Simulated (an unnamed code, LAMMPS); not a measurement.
# Glassy 67P2O5-33MgO (mol %) (80 atoms) in motion, part 2 of 3

How do the atoms of glassy 67P2O5-33MgO (mol %) (80 atoms) move, and what local order do they keep?

unnamed code; Kohn-Sham DFT, PBE, PAW (set soft_2), plane waves.

The cell: 20 P, 5 Mg and 55 O. The quench rate of 25 K/ps is many orders above laboratory rates. The starting topology of bonds comes from the classical model. Only the Γ point is sampled, in a cell whose shortest periodic width is 10 Å.

So far. Step 3 (Dynamics started at 300 K): Mean square displacement from the first frame to the last: P 0.15 Å², Mg 0.34 Å², O 0.39 Å².

### 3. Dynamics started at 300 K (continued)

Table of mean square displacement by time lag:

| time lag (fs) | Mg (Å²) | O (Å²) | P (Å²) |
| --- | --- | --- | --- |
| 1.0 | 3.2e-5 | 6.5e-5 | 3.6e-5 |
| 7.0 | 0.00155 | 0.00306 | 0.00168 |
| 14.0 | 0.00598 | 0.0107 | 0.00569 |
| 21.0 | 0.0126 | 0.0202 | 0.0101 |
| 34.0 | 0.0275 | 0.0385 | 0.0168 |
| 41.0 | 0.0354 | 0.0482 | 0.0194 |
| 47.0 | 0.0418 | 0.0558 | 0.0212 |
| 54.0 | 0.0489 | 0.0641 | 0.0236 |
| 61.0 | 0.0558 | 0.0725 | 0.0268 |
| 68.0 | 0.0627 | 0.0818 | 0.0309 |
| 74.0 | 0.0687 | 0.0904 | 0.0348 |
| 88.0 | 0.0824 | 0.111 | 0.0434 |
| 94.0 | 0.0883 | 0.119 | 0.0466 |
| 101.0 | 0.0955 | 0.129 | 0.0500 |
| 108.0 | 0.103 | 0.138 | 0.0535 |
| 115.0 | 0.112 | 0.147 | 0.0571 |
| 121.0 | 0.119 | 0.155 | 0.0603 |
| 128.0 | 0.129 | 0.165 | 0.0642 |
| 141.0 | 0.146 | 0.185 | 0.0718 |
| 148.0 | 0.154 | 0.194 | 0.0757 |
| 155.0 | 0.161 | 0.204 | 0.0796 |
| 162.0 | 0.168 | 0.213 | 0.0837 |

Over the second half of 323 fs the temperature averages 362 K, falling from about 395 to 321 K (means over the first and last quarter of that half). The conserved energy stays within 0.27 meV/atom, peak to peak. From first frame to last O has the largest mean square displacement, 0.39 Å² at the end; the farthest move is 1.84 Å. The mean temperature of 362 K lies well off the 300 K of the input, so the thermostat hasn't yet brought the run to equilibrium. The count of bonds goes from 107 in the first frame to 107 in the last, by one set of cutoffs: 5 pairs passed out of them and 5 came within. The run spans 0.32 ps, too short for its means to be equilibrium values.

### 4. Distances and neighbours late in the run

The g(r) is a mean over the second half; what follows it is taken at the last frame.

Density 2.73 g/cm³, 12.32 Å³ an atom.

Mean of 14 frames. Pair distribution functions g(r), in bins of 0.2 Å:

| r (Å) | total | O-O | O-P | O-Mg | P-P | P-Mg | Mg-Mg |
| --- | --- | --- | --- | --- | --- | --- | --- |
| 1.40 | 1.03 | 0.00 | 2.99 | 0.00 | 0.00 | 0.00 | 0.00 |
| 1.60 | 2.67 | 0.00 | 7.76 | 0.00 | 0.00 | 0.00 | 0.00 |
| 1.80 | 0.42 | 0.00 | 1.08 | 0.62 | 0.00 | 0.00 | 0.00 |
| 2.00 | 0.44 | 0.00 | 0.07 | 4.85 | 0.00 | 0.00 | 0.00 |
| 2.20 | 0.24 | 0.15 | 0.00 | 1.94 | 0.00 | 0.00 | 0.00 |
| 2.40 | 0.98 | 2.00 | 0.00 | 0.48 | 0.00 | 0.00 | 0.00 |
| 2.60 | 1.59 | 3.25 | 0.02 | 0.55 | 0.00 | 0.00 | 0.00 |
| 2.80 | 0.67 | 1.16 | 0.20 | 0.19 | 0.24 | 0.76 | 0.00 |
| 3.00 | 0.87 | 1.01 | 0.51 | 0.22 | 2.71 | 0.71 | 0.00 |
| 3.20 | 0.93 | 0.87 | 0.64 | 0.55 | 2.61 | 2.65 | 0.86 |
| 3.40 | 0.95 | 0.82 | 1.08 | 0.80 | 0.17 | 3.38 | 1.13 |
| 3.60 | 1.02 | 0.68 | 1.64 | 0.83 | 0.27 | 1.14 | 2.21 |
| 3.80 | 1.01 | 0.58 | 1.66 | 0.73 | 1.01 | 0.65 | 4.40 |
| 4.00 | 1.21 | 0.65 | 2.01 | 1.25 | 1.13 | 1.02 | 0.72 |
| 4.20 | 1.11 | 0.90 | 1.25 | 1.74 | 1.43 | 0.60 | 0.00 |
| 4.40 | 1.06 | 1.13 | 0.82 | 1.86 | 1.15 | 0.64 | 0.00 |
| 4.60 | 1.00 | 1.23 | 0.72 | 1.04 | 0.88 | 0.85 | 0.00 |
| 4.80 | 1.06 | 1.38 | 0.67 | 0.92 | 1.05 | 1.31 | 0.00 |

Bonds by pair of elements; cutoffs follow the first minimum of g(r), held within bounds set by covalent radii, and pairs that aren't listed don't count as bonded:

| pair A-B | cutoff (Å) | bonds | mean length (Å) | spread (Å) | shortest (Å) | B about A | A about B |
| --- | --- | --- | --- | --- | --- | --- | --- |
| O-P | 2.11 | 83 | 1.59 | 0.094 | 1.44 | 1.51 | 4.15 |
| O-Mg | 2.48 | 24 | 2.08 | 0.132 | 1.86 | 0.436 | 4.8 |

How many atoms have how many bonded neighbours:

| element | mean | 1 | 2 | 3 | 4 | 5 | 6 |
| --- | --- | --- | --- | --- | --- | --- | --- |
| Mg | 4.8 | 0 | 0 | 0 | 1 | 4 | 0 |
| O | 1.95 | 5 | 48 | 2 | 0 | 0 | 0 |
| P | 4.15 | 0 | 0 | 0 | 18 | 1 | 1 |

Bond angles (no mean is given where the spread exceeds 20°):

| angle | count | mean (°) | spread (°) |
| --- | --- | --- | --- |
| O-P-O | 133 | 109 | 15.4 |
| O-Mg-O | 46 | - | - |
| P-O-P | 28 | 145 | 11.4 |
| Mg-O-P | 24 | 136 | 17.3 |
| Mg-O-Mg | 2 | 108 | 3.3 |

Oxygen atoms by the number of network formers (Si, P, Ge, B, Al, As, Ga) bound to them:

| network formers bound to O | O atoms | per cent |
| --- | --- | --- |
| 0 | 0 | 0 |
| 1 | 27 | 49.1 |
| 2 | 28 | 50.9 |

Network units: each former by its oxygen neighbours and how many of them bridge to another former:

| former | O neighbours | bridging O | atoms |
| --- | --- | --- | --- |
| P | 4 | 2 | 11 |
| P | 4 | 3 | 5 |
| P | 4 | 4 | 2 |
| P | 5 | 5 | 1 |
| P | 6 | 6 | 1 |

Bond length by coordination (bonds to H left out):

| element | coordination | atoms | mean bond length (Å) |
| --- | --- | --- | --- |
| Mg | 4 | 1 | 1.99 |
| Mg | 5 | 4 | 2.10 |
| O | 1 | 5 | 1.48 |
| O | 2 | 48 | 1.69 |
| O | 3 | 2 | 2.03 |
| P | 4 | 18 | 1.57 |
| P | 5 | 1 | 1.66 |
| P | 6 | 1 | 1.72 |

Rings of the network by King's shortest-path rule, up to 12 atoms, one path for each pair of neighbours; H, halogens, alkali and alkaline-earth atoms are left out, and the last column divides by all other atoms, bonded or not:

| ring size (atoms) | rings | per network atom |
| --- | --- | --- |
| 8 | 2 | 0.027 |
| 10 | 1 | 0.013 |

For some of the pairs, g(r) has its first main peak near 2.5 Å (O-O), 1.6 Å (O-P), 2.0 Å (O-Mg) and 3.1 Å (P-P). With the cutoffs above, 80 % of Mg atoms have 5, 87 % of O atoms have 2 and 90 % of P atoms have 4 bonded neighbours. The O-P-O angle averages 109° with a spread of 15°. 51 % of the oxygens bridge two formers (P) and 49 % are non-bridging. The commonest P unit has 4 oxygens, 2 of them shared with other formers (11 of 20 atoms). Rings of 8 atoms are the most common (67 % of those counted); sizes run from 8 to 10.

### 5. Single point at the last frame

The last frame is solved again with fuller output, to read the electronic structure of a thermally displaced geometry.

The input, input.yaml:

```yaml
crystal:
  lattice:
    - [9.9517, 0.0, 0.0]
    - [0.0, 9.9517, 0.0]
    - [0.0, 0.0, 9.9517]
  atoms:
    - { symbol: P, position: [0.93564, 0.78034, 0.29215] }
    - { symbol: P, position: [0.29114, 0.06041, 0.84805] }
    - { symbol: P, position: [0.61817, 0.85398, 0.82153] }
    - { symbol: P, position: [0.80947, 0.39096, 0.05537] }
    - { symbol: P, position: [0.64928, 0.14574, 0.95402] }
    - { symbol: P, position: [0.18248, 0.14845, 0.3295] }
    - { symbol: P, position: [0.9068, 0.29223, 0.35345] }
    - { symbol: P, position: [0.3325, 0.53576, 0.47305] }
    - { symbol: P, position: [0.90331, 0.77493, 0.83777] }
    - { symbol: P, position: [0.63289, 0.27474, 0.66244] }
    - { symbol: P, position: [0.20759, 0.65686, 0.24264] }
    - { symbol: P, position: [0.82268, 0.487, 0.56925] }
    - { symbol: P, position: [0.02795, 0.12968, 0.73159] }
    - { symbol: P, position: [0.51438, 0.38222, 0.30017] }
    - { symbol: P, position: [0.36865, 0.19032, 0.10248] }
    - { symbol: P, position: [0.6956, 0.06505, 0.4403] }
    - { symbol: P, position: [0.9012, 1.0, 0.06319] }
    - { symbol: P, position: [0.05805, 0.88106, 0.57899] }
    - { symbol: P, position: [0.42465, 0.89524, 0.27464] }
    - { symbol: P, position: [0.30667, 0.482, 0.99918] }
    - { symbol: Mg, position: [0.63456, 0.73161, 0.43441] }
    - { symbol: Mg, position: [0.57687, 0.63027, 0.08868] }
    - { symbol: Mg, position: [0.29964, 0.29224, 0.61164] }
    - { symbol: Mg, position: [0.03244, 0.45657, 0.81131] }
    - { symbol: Mg, position: [0.37728, 0.90645, 0.62624] }
    - { symbol: O, position: [0.7333, 0.92144, 0.48952] }
    - { symbol: O, position: [0.20553, 0.85223, 0.57142] }
    - { symbol: O, position: [0.90141, 0.36913, 0.93943] }
    - { symbol: O, position: [0.00954, 0.10033, 0.07544] }
    - { symbol: O, position: [0.20436, 0.46754, 0.89157] }
    - { symbol: O, position: [0.50827, 0.13304, 0.01856] }
    - { symbol: O, position: [0.2687, 0.48778, 0.59668] }
    - { symbol: O, position: [0.60657, 0.76802, 0.94848] }
    - { symbol: O, position: [0.27661, 0.12792, 0.98365] }
    - { symbol: O, position: [0.19535, 0.58354, 0.38366] }
    - { symbol: O, position: [0.54052, 0.80224, 0.23709] }
    - { symbol: O, position: [0.69838, 0.28143, 0.04688] }
    - { symbol: O, position: [0.75717, 0.0566, 0.04986] }
    - { symbol: O, position: [0.39016, 0.00274, 0.16856] }
    - { symbol: O, position: [0.46795, 0.2482, 0.22802] }
    - { symbol: O, position: [0.77426, 0.82994, 0.7648] }
    - { symbol: O, position: [0.11513, 0.01543, 0.31704] }
    - { symbol: O, position: [0.64271, 0.24541, 0.82255] }
    - { symbol: O, position: [0.29477, 0.77876, 0.22481] }
    - { symbol: O, position: [0.06249, 0.72034, 0.21576] }
    - { symbol: O, position: [0.12812, 0.05212, 0.82464] }
    - { symbol: O, position: [0.89518, 0.90787, 0.20435] }
    - { symbol: O, position: [0.71519, 0.58703, 0.55353] }
    - { symbol: O, position: [0.02278, 0.03311, 0.59003] }
    - { symbol: O, position: [0.75985, 0.53025, 0.07296] }
    - { symbol: O, position: [0.50801, 0.35551, 0.63307] }
    - { symbol: O, position: [0.8178, 0.69128, 0.30688] }
    - { symbol: O, position: [0.23287, 0.21017, 0.19522] }
    - { symbol: O, position: [0.41438, 0.93217, 0.42224] }
    - { symbol: O, position: [0.65931, 0.13213, 0.59073] }
    - { symbol: O, position: [0.36558, 0.34517, 0.04462] }
    - { symbol: O, position: [0.88869, 0.11677, 0.78049] }
    - { symbol: O, position: [0.37829, 0.41268, 0.39748] }
    - { symbol: O, position: [0.94248, 0.53214, 0.64919] }
    - { symbol: O, position: [0.62575, 0.07751, 0.31067] }
    - { symbol: O, position: [0.36013, 0.1478, 0.7399] }
    - { symbol: O, position: [0.06158, 0.27252, 0.36113] }
    - { symbol: O, position: [0.21495, 0.53661, 0.13711] }
    - { symbol: O, position: [0.8798, 0.32616, 0.20146] }
    - { symbol: O, position: [0.41173, 0.58493, 0.97488] }
    - { symbol: O, position: [0.88817, 0.42976, 0.42769] }
    - { symbol: O, position: [0.00348, 0.80267, 0.70793] }
    - { symbol: O, position: [0.61952, 0.00928, 0.85695] }
    - { symbol: O, position: [0.32797, 0.9157, 0.82989] }
    - { symbol: O, position: [0.43985, 0.64181, 0.48046] }
    - { symbol: O, position: [0.26181, 0.17143, 0.45769] }
    - { symbol: O, position: [0.93664, 0.87949, 0.9546] }
    - { symbol: O, position: [0.77644, 0.34781, 0.64005] }
    - { symbol: O, position: [0.98455, 0.82629, 0.44427] }
    - { symbol: O, position: [0.5507, 0.84142, 0.68461] }
    - { symbol: O, position: [0.94053, 0.64294, 0.88376] }
    - { symbol: O, position: [0.83289, 0.17171, 0.4162] }
    - { symbol: O, position: [0.6357, 0.35175, 0.38158] }
    - { symbol: O, position: [0.52617, 0.50426, 0.21647] }
    - { symbol: O, position: [0.09579, 0.27056, 0.69491] }
kpoints:
  mp_grid: { grid: [1, 1, 1] }
hamiltonian:
  xc: pbe
scf:
  occupations: { method: fixed }
output:
  forces: true
  stress: true
  populations: true
  dos:
    method: { smearing: { sigma: 0.15 } }
    de: 0.1
    projected: { site_lists: { Mg: [Mg], O: [O], P: [P] } }
  eigenvalues: true
  write_density: true
  write_potential: true
  volumetric_format: npy
```

Launch:

```bash
> dft run input.yaml --threads 4 --pin off --max-ram 8192MiB --backend cpu --events-out ev --progress --plain --runs-dir out
```

Numbers of over 12 decimals in the logs are rounded to 6 here.

The program printed:

```text
[...]
Crystal: 80 atoms, lattice volume = 985.580 Å³
Basis set: ecut = 420 eV, 19309 PW (Γ), exchange–correlation on 144×144×144 points (8 copies of the dense FFT grid, shifted against one another)
Bands: 320, of which v1, the nominal top of the filled ones, is band 240 counted from 1 (239 counted from 0)
Symmetry: 1 space group operations
[...]
k-points: 1
[...]
SCF iter   1: F=—  HF=-55966.671336 eV  |F-HF|=—  |Δ(HF+E_count)|=         —  Δρ=3.64e-3  dr2=1.31e-1  ethr=1.77e-3  ⟨swp⟩=6.0  Hψ=1257  notcnv=0  defer=77
[...]
SCF iter  10: F=-55966.665542 eV  HF=-55966.665542 eV  |F-HF|=2.25e-8  |Δ(HF+E_count)|=   1.75e-8  Δρ=2.09e-6  dr2=3.82e-8  ethr=2.08e-11  ⟨swp⟩=26.0  Hψ=3494  notcnv=0
SCF 1 converged in 10 iterations: F = -55966.665542 eV  dr2 = 3.82e-8
[...]
SCF converged after 10 iterations
Free energy (F): -55966.665542 eV
[...]
Internal energy: -55966.665542 eV  (E = F + TS)
E sigma→0 (E₀):  -55966.665542 eV
Fermi energy:    4.085737 eV
[...]
--- Forces (eV/Å), atoms counted from 1 ---
  atom   1  P     -0.49060807     1.85105809     1.10764010
  atom   2  P     -0.49895596    -0.67764001    -3.20802236
  atom   3  P      0.60019527    -0.33797292     0.61018734
  atom   4  P      1.03754067    -0.84664180     0.29205606
  atom   5  P     -0.27457596     0.28284349     0.14447583
  atom   6  P     -2.14457897    -0.94779114     2.74765281
  atom   7  P      0.29443786     0.47484576    -1.87325860
  atom   8  P      0.66099579     3.13715220     1.03132596
  atom   9  P      0.55947065     2.83793363    -1.95302539
  atom  10  P      0.03171430    -0.12872879    -0.00975650
  atom  11  P     -0.78648276    -1.31537289    -0.62437797
  atom  12  P      1.81610130    -0.47570728     0.43038246
  atom  13  P      0.05262768     2.25386554    -0.88355567
  atom  14  P      0.45893134    -1.51436182     0.82802157
[...]
atom  79  O     -0.81646457     0.61700458    -0.21173637
  atom  80  O     -1.29559914    -2.16783525     0.48393424
  max |Σ_I F_I| component: 1.65e-5 eV/Å
--- Stress (GPa, compression-positive) ---
        2.634858      -0.064210      -0.492796
       -0.064213      -2.045654      -0.497071
       -0.492793      -0.497068      -2.714859
  P = ⅓ Tr σ = -0.7086 GPa (-7.086 kbar)
--- Band table (eV) ---
[...]
--- Löwdin populations: 80 sites ---
  site symbol       q [e]
     0      P      2.7920
     1      P      2.8466
     2      P      2.8470
[...]
79      O      6.9304
  spilling = 0.016358 (of n_electrons = 480.000000)
```

Run time: 15 s. Hardware: 4 threads of Arm Neoverse V1, shared host; peak memory 1.2 GiB.

The run gave:

- free energy: -55966.6655 eV
- free energy per atom: -699.5833 eV/atom
- SCF cycles: 10
- pressure: -0.7086 GPa
- r.m.s. force component: 0.9019 eV/Å
- longest force: 3.819 eV/Å
- Fermi energy: 4.086 eV
- gap (highest filled to lowest empty level): 2.936 eV
- spilling of the projection: 0.01636

Neighbours are counted within 2.11 Å (O-P), 2.48 Å (O-Mg), the cutoffs taken from the dynamics.

Length of the force by element and coordination:

| element | coordination | atoms | mean length of the force (eV/Å) | spread | least | most |
| --- | --- | --- | --- | --- | --- | --- |
| Mg | all | 5 | 0.719 | 0.349 | 0.246 | 1.24 |
| Mg | 4 | 1 | 0.584 | 0 | 0.584 | 0.584 |
| Mg | 5 | 4 | 0.752 | 0.383 | 0.246 | 1.24 |
| O | all | 55 | 1.11 | 0.664 | 0.246 | 3.82 |
| O | 1 | 5 | 0.915 | 0.389 | 0.458 | 1.57 |
| O | 2 | 48 | 1.10 | 0.664 | 0.246 | 3.82 |
| O | 3 | 2 | 1.75 | 0.824 | 0.923 | 2.57 |
| P | all | 20 | 1.99 | 1.01 | 0.133 | 3.61 |
| P | 4 | 18 | 2.02 | 0.961 | 0.133 | 3.61 |
| P | 5 | 1 | 0.420 | 0 | 0.420 | 0.420 |
| P | 6 | 1 | 3.10 | 0 | 3.10 | 3.10 |

Löwdin charges by element and coordination (they lack the spilled electrons, 0.098 e an atom on average):

| element | coordination | atoms | mean charge (e) | spread | least | most |
| --- | --- | --- | --- | --- | --- | --- |
| Mg | all | 5 | 1.64 | 0.0068 | 1.63 | 1.65 |
| Mg | 4 | 1 | 1.65 | 0 | 1.65 | 1.65 |
| Mg | 5 | 4 | 1.64 | 0.0028 | 1.63 | 1.64 |
| O | all | 55 | -0.795 | 0.0898 | -0.967 | -0.682 |
| O | 1 | 5 | -0.796 | 0.0497 | -0.849 | -0.731 |
| O | 2 | 48 | -0.789 | 0.0906 | -0.967 | -0.682 |
| O | 3 | 2 | -0.929 | 0.0014 | -0.930 | -0.927 |
| P | all | 20 | 2.17 | 0.0394 | 2.07 | 2.24 |
| P | 4 | 18 | 2.17 | 0.0413 | 2.07 | 2.24 |
| P | 5 | 1 | 2.18 | 0 | 2.18 | 2.18 |
| P | 6 | 1 | 2.15 | 0 | 2.15 | 2.15 |

[end of part 2 of 3]

[Logs are printed without paths, hosts, clocks, repeated set-up lines and the standing remarks that a program may print on its own settings, such as how far it seeks lower states.]

[Hosts, paths, dates, database ids (printed as entryN), source tags and the programs' standing remarks are cut or masked in the printed files.]
